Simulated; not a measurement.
# The valence band of FeC2S2N2 as photoemission sees it, part 3 of 5

Wanted: projected DOS of FeC2S2N2, weighted into photoemission and X-ray emission spectra, at several levels of theory.

DFT, PBE, plane-wave PAW, default files, scalar-relativistic (the session's first sound run).

So far. Step 2 (Self-consistent run, DOS and bands): At the Fermi level the DOS is 2.29 states/eV a cell, and on the broadened curves Fe 3d holds 86 % of the total there.

**4. With PBEsol**

This step: DFT, PBEsol, plane-wave PAW, default files, scalar-relativistic.

The run is repeated with PBEsol on the same cell, to see how much the levels hang on the functional.

input.yaml

```yaml
crystal:
  lattice:
    - [5.315, -1.871, 0.0]
    - [5.315, 1.871, 0.0]
    - [-1.6003469016, 0.0, 5.9567704165]
  atoms:
    - { symbol: Fe, position: [0.0, 0.0, 0.0], spin: 3.0 }
    - { symbol: S, position: [0.3897, 0.3897, 0.7332] }
    - { symbol: S, position: [0.6103, 0.6103, 0.2668] }
    - { symbol: "N", position: [0.14037, 0.14037, 0.82342] }
    - { symbol: "N", position: [0.85963, 0.85963, 0.17658] }
    - { symbol: C, position: [0.24139, 0.24139, 0.778] }
    - { symbol: C, position: [0.75861, 0.75861, 0.222] }
magnetization:
  spin_polarized: true
kpoints:
  mp_grid: { grid: [8, 8, 4] }
  band_path:
    path:
      - [[0.0, 0.0, 0.0], [-0.283216, 0.283216, 0.0]]
      - [[-0.716784, -0.283216, 0.0], [-0.5, -0.5, 0.0], [0.0, 0.0, 0.0], [-0.5, -0.5, 0.5], [-0.731637, -0.268363, 0.5]]
      - [[-0.268363, 0.268363, 0.5], [0.0, 0.0, 0.5], [0.0, 0.0, 0.0]]
      - [[-0.5, 0.0, 0.5], [0.0, 0.0, 0.0], [-0.5, 0.0, 0.0]]
    npoints: 10
scf:
  occupations: { method: fermi_dirac, width: 0.02 }
  n_extra_bands: 18
hamiltonian:
  xc: pbesol
  pseudopotentials: { kind: paw }
output:
  forces: true
  stress: true
  dos:
    projected: true
    de: 0.05
    e_range: [-30, 12]
    nscf_kmesh: { grid: [12, 12, 8] }
  fatbands: true
```

Run with:

```
dft run input.yaml --threads 2 --pin off --max-ram 4096MiB --backend cpu --events-out ev --progress --plain --runs-dir out
```

Numbers of over 12 decimals in the logs are rounded to 6 here.

The log of the run:

```text
[...]
Crystal: 7 atoms, lattice volume = 118.473 Å³
Basis set: ecut = 420 eV, 2311 PW (Γ), exchange–correlation on 80×80×90 points (8 copies of the dense FFT grid, shifted against one another)
Bands: 41, of which v1, the nominal top of the filled ones, is band 23 counted from 1 (22 counted from 0)
Symmetry: 4 space group operations
[...]
k-points: 78 of 256
[...]
Starting moments: Σ|m| = 3 μB on 1 of 7 sites
[...]
SCF iter   1: F=—  HF=-7468.538618 eV  |F-HF|=—  |Δ(HF+E_count)|=         —  Δρ=7.27e-2 (↑5.90e-2 ↓7.27e-2)  dr2=2.43e1  dr2_m=1.60e-1  M=2.544 μB ∫|m|=2.574 μB  β_m=0.30  ethr=3.10e-3  ⟨swp⟩=6.0  Hψ=30283  notcnv=0  defer=270
[...]
SCF iter  15: F=-7467.074043 eV  HF=-7467.074043 eV  |F-HF|=8.32e-9  |Δ(HF+E_count)|=   7.57e-8  Δρ=2.65e-6 (↑1.19e-6 ↓2.65e-6)  dr2=1.06e-8  dr2_m=1.73e-9  M=4.000 μB ∫|m|=4.047 μB  ethr=2.17e-10  ⟨swp⟩=10.5  Hψ=37010  notcnv=0
SCF 1 converged in 15 iterations: F = -7467.074043 eV  dr2 = 1.06e-8
[...]
SCF converged after 15 iterations
Magnetization: 4.0000 μB (25.0000 up, 21.0000 down)
Absolute magnetization: 4.0477 μB (∫|ρ↑−ρ↓|, with the PAW one-centre terms)
[...]
Per-site moments (μB) at R_I (Å): [(3.202604, 0.850993), (0.053977, 0.688749), (0.053977, 0.688749), (0.035707, 0.485934), (0.035707, 0.485934), (0.00160787, 0.485934), (0.00160787, 0.485934)]
Free energy (F): -7467.074043 eV
[...]
Internal energy: -7467.069608 eV  (E = F + TS)
E sigma→0 (E₀):  -7467.071825 eV
Entropy (-TS):   -0.004435 eV (-0.634 meV/atom)
Fermi energy:    4.491819 eV
[...]
--- Forces (eV/Å), atoms counted from 1 ---
  atom   1  Fe    -0.00000000     0.00000000    -0.00000000
  atom   2  S     -0.73586707     0.00000000     0.18752899
  atom   3  S      0.73586707     0.00000000    -0.18752899
  atom   4  N     -0.36853928     0.00000000     0.29943178
  atom   5  N      0.36853928     0.00000000    -0.29943178
  atom   6  C      0.50733368     0.00000000     0.17112487
  atom   7  C     -0.50733368     0.00000000    -0.17112487
  max |Σ_I F_I| component: 1.11e-16 eV/Å
--- Stress (GPa, compression-positive) ---
       -7.358870      -0.000000       2.184784
       -0.000000      -2.004333      -0.000000
        2.184780      -0.000000      -1.701283
  P = ⅓ Tr σ = -3.6882 GPa (-36.882 kbar)
--- Band table (eV; the first three rows and the last of 156) ---
  k-point 0 ↑: bands = [... 19 lower, 1.8198, 1.8700, 2.0605, 2.2009, 3.9006, 3.9586, 7.0286, 7.4015, ... 14 higher]
  k-point 1 ↑: bands = [... 19 lower, 1.7209, 1.8809, 2.0741, 2.1849, 3.9612, 3.9719, 7.3249, 7.4796, ... 14 higher]
  k-point 2 ↑: bands = [... 19 lower, 1.6650, 1.8972, 2.0828, 2.1903, 3.9845, 3.9922, 7.6294, 7.8220, ... 14 higher]
  k-point 77 ↓: bands = [... 19 lower, 3.1888, 4.1752, 4.3019, 4.8507, 5.9134, 6.0541, 8.0755, 8.1443, ... 14 higher]
```

Elapsed: 82 s, on 2 threads of Arm Neoverse V2, shared host; peak memory 1.4 GiB.

This step gave:

| Property | Result |
| --- | --- |
| free energy | -7467.0740 eV |
| energy at zero smearing | -7467.0718 eV |
| smearing term TS | 0.004435 eV |
| Fermi energy | 4.492 eV |
| magnetization | 4.000 μB |
| absolute magnetization | 4.048 μB |
| site moments | 3.203, 0.05398, 0.05398, 0.03571, 0.03571, 0.001608, 0.001608 μB |
| pressure | -3.688 GPa |
| zero of energy | Fermi level |
| share of occupied states in no projected shell | 0.0091 of the occupied states in the window |
| DOS at the Fermi level | 2.775 states/eV/cell |

Electronic bands along the path, in eV, zero at the Fermi level; # counts the bands kept:

| point | up #14 | up #15 | up #16 | up #17 | down #13 | down #14 | down #15 | down #16 |
| --- | --- | --- | --- | --- | --- | --- | --- | --- |
| Γ | -2.43 | -2.29 | -0.59 | -0.53 | -0.15 | 0.23 | 0.27 | 1.34 |
| halfway | -2.23 | -2.10 | -0.85 | -0.59 | 0.15 | 0.21 | 0.32 | 1.29 |
| C | -2.49 | -2.37 | -0.91 | -0.86 | -0.13 | 0.07 | 0.52 | 1.29 |
| jump to C2 | -2.49 | -2.37 | -0.91 | -0.86 | -0.13 | 0.07 | 0.52 | 1.29 |
| halfway | -2.03 | -1.71 | -1.15 | -0.92 | -0.21 | -0.09 | 0.47 | 1.08 |
| Y2 | -1.78 | -1.48 | -1.07 | -0.46 | -0.33 | -0.17 | 0.22 | 1.50 |
| halfway | -1.84 | -1.72 | -0.82 | -0.57 | -0.20 | 0.21 | 0.35 | 1.26 |
| Γ | -2.43 | -2.29 | -0.59 | -0.53 | -0.15 | 0.23 | 0.27 | 1.34 |
| halfway | -1.99 | -1.75 | -0.86 | -0.60 | -0.20 | 0.19 | 0.34 | 1.23 |
| M2 | -1.90 | -1.48 | -1.16 | -0.51 | -0.31 | -0.18 | 0.36 | 1.43 |
| halfway | -1.91 | -1.82 | -0.98 | -0.82 | -0.21 | -0.07 | 0.57 | 1.28 |
| D | -2.38 | -2.31 | -0.88 | -0.85 | -0.18 | 0.12 | 0.51 | 1.34 |
| jump to D2 | -2.38 | -2.31 | -0.88 | -0.85 | -0.18 | 0.12 | 0.51 | 1.34 |
| halfway | -2.32 | -2.26 | -1.06 | -0.62 | 0.09 | 0.23 | 0.32 | 1.04 |
| A | -2.40 | -2.30 | -0.50 | -0.49 | -0.15 | 0.24 | 0.33 | 1.40 |
| halfway | -2.41 | -2.30 | -0.53 | -0.52 | -0.15 | 0.24 | 0.31 | 1.37 |
| Γ | -2.43 | -2.29 | -0.59 | -0.53 | -0.15 | 0.23 | 0.27 | 1.34 |
| jump to L2 | -2.62 | -2.34 | -0.95 | -0.72 | -0.35 | 0.19 | 0.48 | 1.42 |
| halfway | -2.48 | -1.91 | -0.96 | -0.58 | 0.04 | 0.24 | 0.33 | 1.19 |
| Γ | -2.43 | -2.29 | -0.59 | -0.53 | -0.15 | 0.23 | 0.27 | 1.34 |
| halfway | -2.46 | -1.88 | -0.93 | -0.59 | 0.08 | 0.26 | 0.30 | 1.24 |
| V2 | -2.59 | -2.54 | -1.06 | -0.60 | -0.23 | 0.20 | 0.48 | 1.38 |

Of the projections kept (Fe s, Fe d, S s, S p, N s, N p, C s, C p, not projected), the largest for each band there; the rest of the weight can lie on other orbitals:

| point | up #14 | up #15 | up #16 | up #17 | down #13 | down #14 | down #15 | down #16 |
| --- | --- | --- | --- | --- | --- | --- | --- | --- |
| Γ | S p 0.75 | S p 0.77 | Fe d 0.45 | S p 0.55 | Fe d 0.90 | Fe d 0.94 | Fe d 0.88 | Fe d 0.64 |
| C | Fe d 0.39 | Fe d 0.60 | Fe d 0.44 | S p 0.54 | Fe d 0.82 | Fe d 0.86 | Fe d 0.93 | Fe d 0.72 |
| C2 | Fe d 0.39 | Fe d 0.60 | Fe d 0.44 | S p 0.54 | Fe d 0.82 | Fe d 0.86 | Fe d 0.93 | Fe d 0.72 |
| Y2 | S p 0.71 | S p 0.75 | Fe d 0.52 | S p 0.59 | Fe d 0.88 | Fe d 0.87 | Fe d 0.85 | Fe d 0.66 |
| Γ | S p 0.75 | S p 0.77 | Fe d 0.45 | S p 0.55 | Fe d 0.90 | Fe d 0.94 | Fe d 0.88 | Fe d 0.64 |
| M2 | S p 0.85 | S p 0.78 | Fe d 0.49 | S p 0.56 | Fe d 0.90 | Fe d 0.87 | Fe d 0.83 | Fe d 0.66 |

Side by side:

| quantity | this run | base run | difference |
| --- | --- | --- | --- |
| DOS at the Fermi level (states/eV/cell) | 2.7745 | 2.2907 | 0.484 |

Of the bands kept, 2 cross the Fermi level on this path, both spins counted.

**5. With LDA**

This step: DFT, LDA, plane-wave PAW, default files, scalar-relativistic.

The run is repeated with LDA on the same cell, to see how much the levels hang on the functional.

input.yaml, as its differences from that of step 4:

```diff
@@ -28,3 +28,3 @@
 hamiltonian:
-  xc: pbesol
+  xc: lda
   pseudopotentials: { kind: paw }
```

The log of the run:

```text
[...]
Crystal: 7 atoms, lattice volume = 118.473 Å³
Basis set: ecut = 420 eV, 2311 PW (Γ)
Bands: 41, of which v1, the nominal top of the filled ones, is band 23 counted from 1 (22 counted from 0)
Symmetry: 4 space group operations
[...]
k-points: 78 of 256
[...]
Starting moments: Σ|m| = 3 μB on 1 of 7 sites
[...]
SCF iter   1: F=—  HF=-7392.339774 eV  |F-HF|=—  |Δ(HF+E_count)|=         —  Δρ=1.58e-1 (↑5.69e-2 ↓1.58e-1)  dr2=2.84e1  dr2_m=9.96e0  M=0.001 μB ∫|m|=0.405 μB  β_m=0.30  ethr=3.10e-3  ⟨swp⟩=6.0  Hψ=30278  notcnv=0  defer=273
[...]
SCF iter  16: F=-7390.181678 eV  HF=-7390.181678 eV  |F-HF|=4.37e-8  |Δ(HF+E_count)|=   1.39e-8  Δρ=4.05e-6 (↑2.23e-6 ↓4.05e-6)  dr2=7.66e-8  dr2_m=1.57e-9  M=4.000 μB ∫|m|=4.026 μB  ethr=2.17e-10  ⟨swp⟩=11.1  Hψ=36522  notcnv=0
SCF 1 converged in 16 iterations: F = -7390.181678 eV  dr2 = 7.66e-8
[...]
SCF converged after 16 iterations
Magnetization: 4.0000 μB (25.0000 up, 21.0000 down)
Absolute magnetization: 4.0261 μB (∫|ρ↑−ρ↓|, with the PAW one-centre terms)
[...]
Per-site moments (μB) at R_I (Å): [(3.166903, 0.850993), (0.056702, 0.688749), (0.056702, 0.688749), (0.036943, 0.485934), (0.036943, 0.485934), (0.00248304, 0.485934), (0.00248304, 0.485934)]
Free energy (F): -7390.181678 eV
[...]
Internal energy: -7390.176185 eV  (E = F + TS)
E sigma→0 (E₀):  -7390.178931 eV
Entropy (-TS):   -0.005493 eV (-0.785 meV/atom)
Fermi energy:    4.226101 eV
[...]
--- Forces (eV/Å), atoms counted from 1 ---
  atom   1  Fe    -0.00000000     0.00000000    -0.00000000
  atom   2  S     -0.90833574     0.00000000     0.32336153
  atom   3  S      0.90833574     0.00000000    -0.32336153
  atom   4  N     -0.08124375     0.00000000     0.34286843
  atom   5  N      0.08124375     0.00000000    -0.34286843
  atom   6  C      0.25642599     0.00000000     0.24460915
  atom   7  C     -0.25642599     0.00000000    -0.24460915
  max |Σ_I F_I| component: 5.55e-17 eV/Å
--- Stress (GPa, compression-positive) ---
      -12.319946      -0.000000       2.969455
       -0.000000      -3.940105      -0.000000
        2.969453      -0.000000      -3.869038
  P = ⅓ Tr σ = -6.7097 GPa (-67.097 kbar)
--- Band table (eV; the first three rows and the last of 156) ---
  k-point 0 ↑: bands = [... 19 lower, 1.6629, 1.7042, 1.8757, 2.0182, 3.7645, 3.7972, 6.7718, 7.1665, ... 14 higher]
  k-point 1 ↑: bands = [... 19 lower, 1.6059, 1.6719, 1.8883, 2.0004, 3.8123, 3.8341, 7.0605, 7.2212, ... 14 higher]
  k-point 2 ↑: bands = [... 19 lower, 1.5642, 1.6863, 1.8964, 1.9970, 3.8268, 3.8713, 7.3326, 7.5913, ... 14 higher]
  k-point 77 ↓: bands = [... 19 lower, 3.0136, 3.9079, 4.0912, 4.5010, 5.6000, 5.6708, 7.8448, 7.8870, ... 14 higher]
```

The job ended after 91 s (2 threads; peak memory 1.4 GiB; 3 min of CPU time).

This step gave:

```
free energy             : -7390.1817 eV
energy at zero smearing : -7390.1789 eV
smearing term TS        : 0.005493 eV
Fermi energy            : 4.226 eV
absolute magnetization  : 4.026 μB
site moments            : 3.167, 0.05670, 0.05670, 0.03694, 0.03694, 0.002483, 0.002483 μB
pressure                : -6.710 GPa
DOS at the Fermi level  : 3.564 states/eV/cell
```

Electronic bands along the path, in eV, zero at the Fermi level; # counts the bands kept:

| point | up #14 | up #15 | up #16 | up #17 | down #13 | down #14 | down #15 | down #16 |
| --- | --- | --- | --- | --- | --- | --- | --- | --- |
| Γ | -2.35 | -2.20 | -0.46 | -0.42 | -0.16 | 0.16 | 0.23 | 1.33 |
| halfway | -2.11 | -2.06 | -0.73 | -0.45 | 0.07 | 0.18 | 0.31 | 1.26 |
| C | -2.34 | -2.34 | -0.76 | -0.75 | -0.08 | 0.01 | 0.40 | 1.23 |
| jump to C2 | -2.34 | -2.34 | -0.76 | -0.75 | -0.08 | 0.01 | 0.40 | 1.23 |
| halfway | -1.92 | -1.63 | -1.04 | -0.78 | -0.16 | -0.14 | 0.39 | 1.02 |
| Y2 | -1.71 | -1.39 | -0.92 | -0.33 | -0.33 | -0.12 | 0.12 | 1.45 |
| halfway | -1.74 | -1.65 | -0.69 | -0.46 | -0.19 | 0.24 | 0.24 | 1.23 |
| Γ | -2.35 | -2.20 | -0.46 | -0.42 | -0.16 | 0.16 | 0.23 | 1.33 |
| halfway | -1.89 | -1.68 | -0.73 | -0.49 | -0.18 | 0.22 | 0.23 | 1.19 |
| M2 | -1.84 | -1.40 | -1.02 | -0.40 | -0.31 | -0.13 | 0.28 | 1.38 |
| halfway | -1.78 | -1.75 | -0.86 | -0.68 | -0.16 | -0.10 | 0.48 | 1.22 |
| D | -2.33 | -2.17 | -0.76 | -0.70 | -0.14 | 0.06 | 0.39 | 1.29 |
| jump to D2 | -2.33 | -2.17 | -0.76 | -0.70 | -0.14 | 0.06 | 0.39 | 1.29 |
| halfway | -2.22 | -2.19 | -0.96 | -0.48 | 0.10 | 0.11 | 0.30 | 1.01 |
| A | -2.33 | -2.23 | -0.40 | -0.35 | -0.15 | 0.21 | 0.24 | 1.40 |
| halfway | -2.33 | -2.22 | -0.41 | -0.39 | -0.15 | 0.19 | 0.23 | 1.37 |
| Γ | -2.35 | -2.20 | -0.46 | -0.42 | -0.16 | 0.16 | 0.23 | 1.33 |
| jump to L2 | -2.59 | -2.26 | -0.81 | -0.60 | -0.33 | 0.14 | 0.37 | 1.37 |
| halfway | -2.39 | -1.82 | -0.85 | -0.44 | 0.02 | 0.18 | 0.30 | 1.16 |
| Γ | -2.35 | -2.20 | -0.46 | -0.42 | -0.16 | 0.16 | 0.23 | 1.33 |
| halfway | -2.35 | -1.80 | -0.81 | -0.45 | 0.07 | 0.18 | 0.29 | 1.20 |
| V2 | -2.52 | -2.50 | -0.93 | -0.47 | -0.21 | 0.15 | 0.37 | 1.31 |

Of the projections kept (Fe s, Fe d, S s, S p, N s, N p, C s, C p, not projected), the largest for each band there; the rest of the weight can lie on other orbitals:

| point | up #14 | up #15 | up #16 | up #17 | down #13 | down #14 | down #15 | down #16 |
| --- | --- | --- | --- | --- | --- | --- | --- | --- |
| Γ | S p 0.75 | S p 0.78 | Fe d 0.46 | S p 0.55 | Fe d 0.90 | Fe d 0.89 | Fe d 0.93 | Fe d 0.64 |
| C | Fe d 0.46 | Fe d 0.57 | Fe d 0.45 | S p 0.53 | Fe d 0.81 | Fe d 0.85 | Fe d 0.95 | Fe d 0.70 |
| C2 | Fe d 0.46 | Fe d 0.57 | Fe d 0.45 | S p 0.53 | Fe d 0.81 | Fe d 0.85 | Fe d 0.95 | Fe d 0.70 |
| Y2 | S p 0.71 | S p 0.75 | Fe d 0.53 | S p 0.58 | Fe d 0.88 | Fe d 0.87 | Fe d 0.86 | Fe d 0.64 |
| Γ | S p 0.75 | S p 0.78 | Fe d 0.46 | S p 0.55 | Fe d 0.90 | Fe d 0.89 | Fe d 0.93 | Fe d 0.64 |
| M2 | S p 0.85 | S p 0.78 | Fe d 0.50 | S p 0.55 | Fe d 0.90 | Fe d 0.86 | Fe d 0.83 | Fe d 0.64 |

The DOS has structure finer than the step of the table below, so its rows give means over 2 eV, whole bins alone (the curve runs from -20.0 to 10.8 eV). Peaks (eV: height): total -18.2: 12.3, -14.6: 11.7, -5.8: 6.73, -2.6: 7.67; S 3p -3.1: 2.10, -2.1: 2.83, -0.9: 1.63, -0.6: 1.58; Fe 3d -2.8: 4.22, 0.1: 4.57, 0.3: 4.30, 1.2: 2.59; N 2p -5.8: 2.50, -4.4: 1.79, 3.5: 1.74, 3.8: 1.77; C 2p -14.6: 3.44, 3.1: 2.23, 3.5: 2.39, 3.8: 2.40.

* holds the states left over by the projection beside any projected weight of its own. The DOS by E, zero at the Fermi level; means over each step; 7 of 10 lines; values in states/eV/cell:

| E (eV) | total | S 3p | Fe 3d | N 2p | C 2p | S 3s | N 2s |
| --- | --- | --- | --- | --- | --- | --- | --- |
| -18 | 2.00 | 0.0340 | 0.00535 | 0.195 | 0.223 | 0.0586 | 0.862 |
| -16 | 0.0293 | 8.9e-4 | 4.4e-5 | 1.9e-4 | 0.00818 | 0.0150 | 7.9e-4 |
| -14 | 1.97 | 0.0637 | 0.0106 | 0.00563 | 0.580 | 1.07 | 0.0606 |
| -12 | 0 | 0 | 0 | 0 | 0 | 0 | 0 |
| -10 | 0 | 0 | 0 | 0 | 0 | 0 | 0 |
| -8 | 2.05 | 0.528 | 0.0932 | 0.471 | 0.100 | 0.304 | 0.204 |
| -6 | 4.19 | 0.844 | 0.236 | 1.45 | 1.08 | 0.196 | 0.233 |
| -4 | 3.86 | 0.988 | 0.881 | 1.03 | 0.820 | 0.0496 | 0.0101 |
| -2 | 3.43 | 1.43 | 1.23 | 0.570 | 0.107 | 0.0288 | 0.00775 |
| 0 | 2.48 | 0.444 | 1.67 | 0.170 | 0.0910 | 0.0124 | 0.0404 |
| 2 | 1.31 | 0.157 | 0.661 | 0.178 | 0.156 | 0.0152 | 0.0258 |
| 4 | 4.78 | 0.760 | 0.146 | 1.10 | 1.52 | 0.0751 | 0.0482 |
| 6 | 2.67 | 0.446 | 0.0240 | 0.145 | 0.195 | 0.0608 | 0.0496 |
| 8 | 2.90 | 0.0830 | 0.0107 | 0.0439 | 0.0947 | 0.0253 | 0.0400 |

Simulated valence spectra by photon energy, shown to 13 eV, since a deeper line would dwarf them at some energies; the 100 % can be that line's tail at the edge; this run's widths, added to any smearing of the DOS itself: Gaussian 0.3 eV, Lorentzian 0.1 eV. The intensity by binding energy, zero at the Fermi level; values in % of the maximum within 13 eV:

| binding energy (eV) | 100 eV | 250 eV | 1486.7 eV | 5414.7 eV |
| --- | --- | --- | --- | --- |
| -1.0 | 0.687 | 0.686 | 0.732 | 0.320 |
| -0.5 | 1.87 | 1.87 | 1.82 | 0.682 |
| 0.0 | 39.0 | 38.8 | 33.4 | 9.90 |
| 0.5 | 40.9 | 41.6 | 46.5 | 19.4 |
| 1.0 | 21.6 | 22.0 | 26.1 | 11.8 |
| 1.5 | 12.4 | 13.0 | 19.9 | 9.62 |
| 2.0 | 38.7 | 39.9 | 53.9 | 24.8 |
| 2.5 | 79.4 | 79.7 | 84.7 | 34.2 |
| 3.0 | 73.6 | 73.4 | 80.1 | 35.9 |
| 3.5 | 52.0 | 51.2 | 56.1 | 26.2 |
| 4.0 | 32.5 | 30.5 | 31.4 | 13.9 |
| 4.5 | 25.4 | 19.2 | 26.0 | 15.7 |
| 5.0 | 23.8 | 19.6 | 27.7 | 17.2 |
| 5.5 | 31.1 | 25.2 | 42.9 | 34.0 |
| 6.0 | 30.5 | 24.9 | 43.9 | 36.0 |
| 6.5 | 22.0 | 20.0 | 44.1 | 45.5 |
| 7.0 | 10.9 | 11.4 | 31.3 | 36.5 |
| 7.5 | 20.2 | 22.1 | 69.0 | 83.4 |
| 8.0 | 20.1 | 20.9 | 61.7 | 74.0 |
| 8.5 | 7.07 | 7.22 | 21.0 | 25.7 |
| 9.0 | 0.986 | 0.999 | 2.75 | 3.27 |
| 9.5 | 0.344 | 0.344 | 0.876 | 0.999 |
| 10.0 | 0.235 | 0.235 | 0.592 | 0.677 |
| 10.5 | 0.183 | 0.185 | 0.482 | 0.565 |
| 11.0 | 0.156 | 0.159 | 0.443 | 0.543 |
| 11.5 | 0.141 | 0.147 | 0.455 | 0.588 |
| 12.0 | 0.138 | 0.149 | 0.522 | 0.714 |
| 12.5 | 0.150 | 0.167 | 0.678 | 0.981 |

Spectra as before, but with a recipe of its own (widths, and in some runs the light), which changes peak heights and what is resolved: Gaussian 0.3 eV, Lorentzian 0.1 eV plus 0 times the binding energy, linear light, analyser at 54.7°, Fermi edge at 20 K; some photon energies differ too.

The two runs compared:

| quantity | this run | base run | difference |
| --- | --- | --- | --- |
| DOS at the Fermi level (states/eV/cell) | 3.5643 | 2.2907 | 1.27 |

(Continued in part 4 of 5.)

[Logs are printed without paths, hosts, clocks, repeated set-up lines and the standing remarks that a program may print on its own settings, such as how far it seeks lower states.]

[Hosts, paths, dates, database ids (printed as entryN), source tags and the programs' standing remarks are cut or masked in the printed files.]

[Maps of the electrostatic potential energy from the program leave out the sawtooth potential of an applied field or a dipole correction, so their vacuum need not be flat; work functions include it.]

[Peak lists hold at most the 14 tallest peaks of each spectrum; further lines can be left out.]
